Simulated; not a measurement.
# How the conductance of ZrN/CaO/ZrN changes with thickness, part 2 of 7

How fast does the current through ZrN/CaO/ZrN fall with each added layer? Both electrodes are ZrN rock salt(111); the barrier is CaO rock salt(111) (Ca and Ca faces). In the first transport cell, after relaxation, the nearest pair of electrode and barrier is Zr–Ca at 3.64 Å, at a slant, at the lower face and Zr–Ca at 3.64 Å, at a slant, at the upper one. All share a net of side 3.415 Å, which strains the lower electrode by +5.0 % and the barrier by +0.0 %, against typed lattice constants near PBE's. The first steps treat the bulk electrodes alone.

PBE DFT, plane waves, PAW files (the session's first sound run).

So far: The starting structure; Layer spacing of the electrode.

The structure was built from a prototype and need not be the compound's stable phase.

**3. Relaxation**

System of this step: ZrN/CaO/ZrN. The cell holds 15 atoms: 4 N, 4 Zr, 4 Ca and 3 O. Its edges and angles: a = 3.415 Å, b = 3.415 Å, c = 37.984 Å, α = 90.0°, β = 90.0°, γ = 120.0°. Vacuum lies along c.

The starting distances are typed guesses, too rough for a quantity that is exponential in distance. A short slab in vacuum serves: only the barrier and the layers next to it are taken over, and later cells can add or drop layers in the barrier's middle. The dipole correction removes the field that unlike faces would set up across the vacuum.

The input, input.yaml:

```yaml
crystal:
  lattice:
    - [3.415, 0.0, 0.0]
    - [-1.7075, 2.9574767539, 0.0]
    - [0.0, 0.0, 37.9837982099]
  atoms:
    - { symbol: "N", position: [0.0, 0.0, 0.2106161147] }
    - { symbol: Zr, position: [0.33333333, 0.66666667, 0.2443547631] }
    - { symbol: "N", position: [0.66666667, 0.33333333, 0.2780934116] }
    - { symbol: Zr, position: [0.0, 0.0, 0.31183206] }
    - { symbol: Ca, position: [0.33333333, 0.66666667, 0.3898693082] }
    - { symbol: O, position: [0.66666667, 0.33333333, 0.4265795388] }
    - { symbol: Ca, position: [0.0, 0.0, 0.4632897694] }
    - { symbol: O, position: [0.33333333, 0.66666667, 0.5] }
    - { symbol: Ca, position: [0.66666667, 0.33333333, 0.5367102306] }
    - { symbol: O, position: [0.0, 0.0, 0.5734204612] }
    - { symbol: Ca, position: [0.33333333, 0.66666667, 0.6101306918] }
    - { symbol: Zr, position: [0.66666667, 0.33333333, 0.68816794] }
    - { symbol: "N", position: [0.0, 0.0, 0.7219065884] }
    - { symbol: Zr, position: [0.33333333, 0.66666667, 0.7556452369] }
    - { symbol: "N", position: [0.66666667, 0.33333333, 0.7893838853] }
kpoints:
  mp_grid: { grid: [8, 8, 1] }
scf:
  occupations: { method: fermi_dirac, width: 0.1 }
  max_iter: 150
hamiltonian:
  xc: pbe
efield:
  axis: 3
  dipole_correction: true
relax:
  f_tol: 0.04
  max_steps: 60
output:
  forces: true
```

On the command line:

```sh
$ dft run input.yaml --threads 4 --pin off --max-ram 12288MiB --backend cpu --events-out ev --progress --plain --runs-dir out
```

Numbers of over 12 decimals in the logs are rounded to 6 here.

The log of the run:

```text
[...]
Crystal: 15 atoms, lattice volume = 383.628 Å³
Basis set: ecut = 420 eV, 7495 PW (Γ), exchange–correlation on 48×48×512 points (8 copies of the dense FFT grid, shifted against one another)
Bands: 78, of which v1, the nominal top of the filled ones, is band 63 counted from 1 (62 counted from 0)
Symmetry: 6 space group operations
k-points: 10 of 64 (time reversal used)
[...]
SCF iter   1: F=—  HF=-27255.802135 eV  |F-HF|=—  |Δ(HF+E_count)|=         —  Δρ=8.18e-3  dr2=1.60e0  ethr=1.77e-3  p=0.000 e·Å  D=1.12e-13 V/Å  ΔV_dip=-0.00 eV  dr2_dipole=1.29e-10  V_vac-E_F(+/−)=7.63/7.63 eV  ⟨swp⟩=15.1  Hψ=5338  notcnv=0  defer=2
efield: sawtooth ramp at fractional position 0.9500 (placed from the atoms, in the widest stretch of the axis that holds none; the zero of the levels goes with the place), width 0.1000; the density the first Hamiltonian is built on has a dipole p = 0.000 e·Å; the dipole correction subtracts the counter field D = 1.12e-13 V/Å, which shifts the + side's vacuum level by -0.00 eV against the − side's; the planar-averaged density in the ramp window peaks in size at 7.0e-5 e/Å³
[...]
SCF iter   2: F=—  HF=-27255.753936 eV  |F-HF|=—  |Δ(HF+E_count)|=   4.82e-2  Δρ=7.59e-3  dr2=7.79e-1  ethr=1.27e-3  p=0.000 e·Å  D=2.02e-6 V/Å  ΔV_dip=-0.00 eV  dr2_dipole=1.92e-10  V_vac-E_F(+/−)=7.66/7.66 eV  ⟨swp⟩=3.7  Hψ=1210  notcnv=0  defer=16
[...]
SCF iter   7: F=-27255.728862 eV  HF=-27255.728884 eV  |F-HF|=2.17e-5  |Δ(HF+E_count)|=   1.11e-5  Δρ=6.21e-5  dr2=3.55e-5  ethr=3.17e-8  p=-0.000 e·Å  D=-4.97e-8 V/Å  ΔV_dip=0.00 eV  dr2_dipole=3.17e-11  V_vac-E_F(+/−)=7.74/7.74 eV  ⟨swp⟩=3.2  Hψ=3129  notcnv=0
SCF 1 converged in 7 iterations: F = -27255.728862 eV  dr2 = 3.55e-5
[...]
relax step   1: F+E_penalty+E_count = -27255.72886218 eV  Δ(F+E_penalty+E_count) = +0.000e0 eV  max|allowed force component| = 5.474e0 eV/Å  Δτ_max = 0.0000 Å  (7 SCF iters, dr2 threshold 4.00e-5 eV, accepted)
[...]
SCF iter   1: F=—  HF=-27259.361055 eV  |F-HF|=—  |Δ(HF+E_count)|=         —  Δρ=2.33e-2  dr2=3.10e0  ethr=2.44e-3  p=-0.000 e·Å  D=-4.97e-8 V/Å  ΔV_dip=0.00 eV  dr2_dipole=5.86e-10  V_vac-E_F(+/−)=7.58/7.58 eV  ⟨swp⟩=1.4  Hψ=3207  notcnv=0  defer=5
efield: sawtooth ramp at fractional position 0.9500 (handed on by an earlier solve), width 0.1000; the density the first Hamiltonian is built on has a dipole p = -0.000 e·Å; the dipole correction subtracts the counter field D = -4.97e-8 V/Å, which shifts the + side's vacuum level by +0.00 eV against the − side's; the planar-averaged density in the ramp window peaks in size at 2.5e-6 e/Å³
[...]
SCF iter   2: F=—  HF=-27259.096258 eV  |F-HF|=—  |Δ(HF+E_count)|=   2.65e-1  Δρ=1.83e-2  dr2=1.39e0  ethr=2.44e-3  p=0.000 e·Å  D=4.49e-6 V/Å  ΔV_dip=-0.00 eV  dr2_dipole=1.50e-8  V_vac-E_F(+/−)=6.04/6.04 eV  ⟨swp⟩=3.2  Hψ=1895  notcnv=0  defer=6
[...]
SCF iter   8: F=-27258.803801 eV  HF=-27258.803855 eV  |F-HF|=5.42e-5  |Δ(HF+E_count)|=   3.12e-6  Δρ=9.24e-5  dr2=7.70e-5  ethr=7.94e-8  p=-0.000 e·Å  D=-6.92e-7 V/Å  ΔV_dip=0.00 eV  dr2_dipole=5.30e-11  V_vac-E_F(+/−)=6.63/6.63 eV  ⟨swp⟩=3.2  Hψ=3015  notcnv=0
SCF 2 converged in 8 iterations: F = -27258.803801 eV  dr2 = 7.70e-5
[...]
relax step   2: F+E_penalty+E_count = -27258.80380081 eV  Δ(F+E_penalty+E_count) = -3.075e0 eV  max|allowed force component| = 2.623e0 eV/Å  Δτ_max = 0.1913 Å  (8 SCF iters, dr2 threshold 1.00e-4 eV, accepted)
SCF iter   1: F=—  HF=-27260.504994 eV  |F-HF|=—  |Δ(HF+E_count)|=         —  Δρ=1.83e-2  dr2=5.36e0  ethr=3.10e-3  p=-0.000 e·Å  D=-6.92e-7 V/Å  ΔV_dip=0.00 eV  dr2_dipole=6.12e-9  V_vac-E_F(+/−)=6.33/6.33 eV  ⟨swp⟩=6.4  Hψ=2641  notcnv=0  defer=9
[...]
SCF iter   9: F=-27259.643091 eV  HF=-27259.643129 eV  |F-HF|=3.86e-5  |Δ(HF+E_count)|=   3.24e-6  Δρ=5.23e-5  dr2=4.51e-5  ethr=5.65e-8  p=0.000 e·Å  D=2.55e-7 V/Å  ΔV_dip=-0.00 eV  dr2_dipole=3.33e-12  V_vac-E_F(+/−)=3.68/3.68 eV  ⟨swp⟩=4.1  Hψ=2238  notcnv=0
SCF 3 converged in 9 iterations: F = -27259.643091 eV  dr2 = 4.51e-5
relax step   3: F+E_penalty+E_count = -27259.64309084 eV  Δ(F+E_penalty+E_count) = -8.393e-1 eV  max|allowed force component| = 9.633e-1 eV/Å  Δτ_max = 0.1991 Å  (9 SCF iters, dr2 threshold 1.00e-4 eV, accepted)
[...]
relax step   4: F+E_penalty+E_count = -27259.68373467 eV  Δ(F+E_penalty+E_count) = -4.064e-2 eV  max|allowed force component| = 7.116e-1 eV/Å  Δτ_max = 0.1937 Å  (7 SCF iters, dr2 threshold 1.00e-4 eV, accepted)
[...]
relax step   5: F+E_penalty+E_count = -27259.76528148 eV  Δ(F+E_penalty+E_count) = -8.155e-2 eV  max|allowed force component| = 6.908e-1 eV/Å  Δτ_max = 0.1928 Å  (9 SCF iters, dr2 threshold 6.83e-5 eV, accepted)
[...]
relax step   6: F+E_penalty+E_count = -27259.81590379 eV  Δ(F+E_penalty+E_count) = -5.062e-2 eV  max|allowed force component| = 2.888e-2 eV/Å  Δτ_max = 0.0893 Å  (7 SCF iters, dr2 threshold 1.00e-4 eV, accepted)
[...]
SCF iter   6: F=-27259.815912 eV  HF=-27259.815912 eV  |F-HF|=4.15e-9  |Δ(HF+E_count)|=   8.40e-8  Δρ=1.76e-6  dr2=4.61e-8  ethr=7.94e-11  p=-0.000 e·Å  D=-4.52e-6 V/Å  ΔV_dip=0.00 eV  dr2_dipole=2.83e-12  V_vac-E_F(+/−)=4.48/4.48 eV  ⟨swp⟩=4.1  Hψ=2396  notcnv=0
SCF 7 converged in 6 iterations: F = -27259.815912 eV  dr2 = 4.61e-8
relax step   7: F+E_penalty+E_count = -27259.81591211 eV  Δ(F+E_penalty+E_count) = -8.329e-6 eV  max|allowed force component| = 2.879e-2 eV/Å  Δτ_max = 0.0000 Å  (6 SCF iters, accepted)
SCF converged after 6 iterations
Free energy (F): -27259.815912 eV
[...]
Internal energy: -27259.592379 eV  (E = F + TS)
E sigma→0 (E₀):  -27259.704146 eV
Entropy (-TS):   -0.223533 eV (-14.902 meV/atom)
Fermi energy:    5.478469 eV
Dipole field:    D = -0.000003 V/Å  (p = -0.000006 e·Å, saw-weighted, corrected)
Work function:   Φ+ = 4.4758 eV   Φ− = 4.4758 eV
Levels:          The Fermi level and band energies are counted from a zero that moves with the ramp; work functions are not
[...]
--- Forces (eV/Å), atoms counted from 1 ---
  atom   1  N     -0.00000000    -0.00000000    -0.00437856
  atom   2  Zr     0.00000000     0.00000000     0.02872404
  atom   3  N      0.00000000    -0.00000000     0.00490727
  atom   4  Zr     0.00000000     0.00000000     0.01451856
  atom   5  Ca    -0.00000000    -0.00000000     0.01814500
  atom   6  O      0.00000000    -0.00000000    -0.00550573
  atom   7  Ca    -0.00000000    -0.00000000     0.00143216
  atom   8  O      0.00000000     0.00000000    -0.00034604
  atom   9  Ca     0.00000000     0.00000000    -0.00071624
  atom  10  O      0.00000000     0.00000000     0.00479621
  atom  11  Ca     0.00000000     0.00000000    -0.02013491
  atom  12  Zr     0.00000000     0.00000000    -0.01225320
  atom  13  N      0.00000000     0.00000000    -0.00472129
  atom  14  Zr     0.00000000    -0.00000000    -0.02879173
  atom  15  N      0.00000000     0.00000000     0.00432444
  max |Σ_I F_I| component: 1.41e-8 eV/Å
--- Relaxed structure (7 steps of the walk, 7 accepted, 0 SCFs on fresh bases) ---
  F+E_penalty+E_count = -27259.81591211 eV   max|allowed force component| = 2.879e-2 eV/Å
  atoms:
    - { symbol: N, position: [0, 0, 0.219970] }
    - { symbol: Zr, position: [0.333333, 0.666667, 0.237036] }
    - { symbol: N, position: [0.666667, 0.333333, 0.282523] }
    - { symbol: Zr, position: [0, 0, 0.308554] }
    - { symbol: Ca, position: [0.333333, 0.666667, 0.388980] }
    - { symbol: O, position: [0.666667, 0.333333, 0.426160] }
    - { symbol: Ca, position: [0, 0, 0.463158] }
    - { symbol: O, position: [0.333333, 0.666667, 0.500006] }
    - { symbol: Ca, position: [0.666667, 0.333333, 0.536854] }
    - { symbol: O, position: [0, 0, 0.573852] }
    - { symbol: Ca, position: [0.333333, 0.666667, 0.611032] }
    - { symbol: Zr, position: [0.666667, 0.333333, 0.691435] }
    - { symbol: N, position: [0, 0, 0.717466] }
    - { symbol: Zr, position: [0.333333, 0.666667, 0.762953] }
    - { symbol: N, position: [0.666667, 0.333333, 0.780020] }
```

Elapsed: 48 s, on 4 threads of Intel Xeon Platinum 8259CL at 2.50GHz (Skylake/Cascade Lake), shared host; peak memory 1.1 GiB; 3 min of CPU time.

Relaxation path:

```
step  energy less that of the first step (eV)  largest force component (eV/Å)
   1                                   0.0000                          5.4740
   2                                  -3.0749                          2.6232
   3                                  -3.9142                          0.9633
   4                                  -3.9549                          0.7116
   5                                  -4.0364                          0.6908
   6                                  -4.0870                          0.0289
   7                                  -4.0870                          0.0288
```

The run keeps the 6 symmetry operations that it works with, so distortions that break them were not tested.

The atoms that moved most (Å):

| atom | dx | dy | dz | length |
| --- | --- | --- | --- | --- |
| N15 | 0.000 | 0.000 | -0.356 | 0.356 |
| N1 | 0.000 | 0.000 | 0.355 | 0.355 |
| Zr2 | 0.000 | 0.000 | -0.278 | 0.278 |
| Zr14 | 0.000 | 0.000 | 0.278 | 0.278 |
| N13 | 0.000 | 0.000 | -0.169 | 0.169 |
| N3 | 0.000 | 0.000 | 0.168 | 0.168 |
| Zr4 | 0.000 | 0.000 | -0.125 | 0.125 |
| Zr12 | 0.000 | 0.000 | 0.124 | 0.124 |

This step gave:

| Item | Value |
| --- | --- |
| free energy | -27259.8159 eV |
| Fermi energy | 5.478 eV |
| work function, upper face | 4.476 eV |
| work function, lower face | 4.476 eV |
| dipole moment | -6.12e-6 e·Å |
| dipole field | -2.89e-6 V/Å |

The largest force component on a free atom ends at 0.029 eV/Å. The work functions of the outer faces are 4.48 and 4.48 eV.

(Continued in part 3 of 7.)

[Logs are printed without paths, hosts, clocks, repeated set-up lines and the standing remarks that a program may print on its own settings, such as how far it seeks lower states.]

[Hosts, paths, dates, database ids (printed as entryN), source tags and the programs' standing remarks are cut or masked in the printed files.]
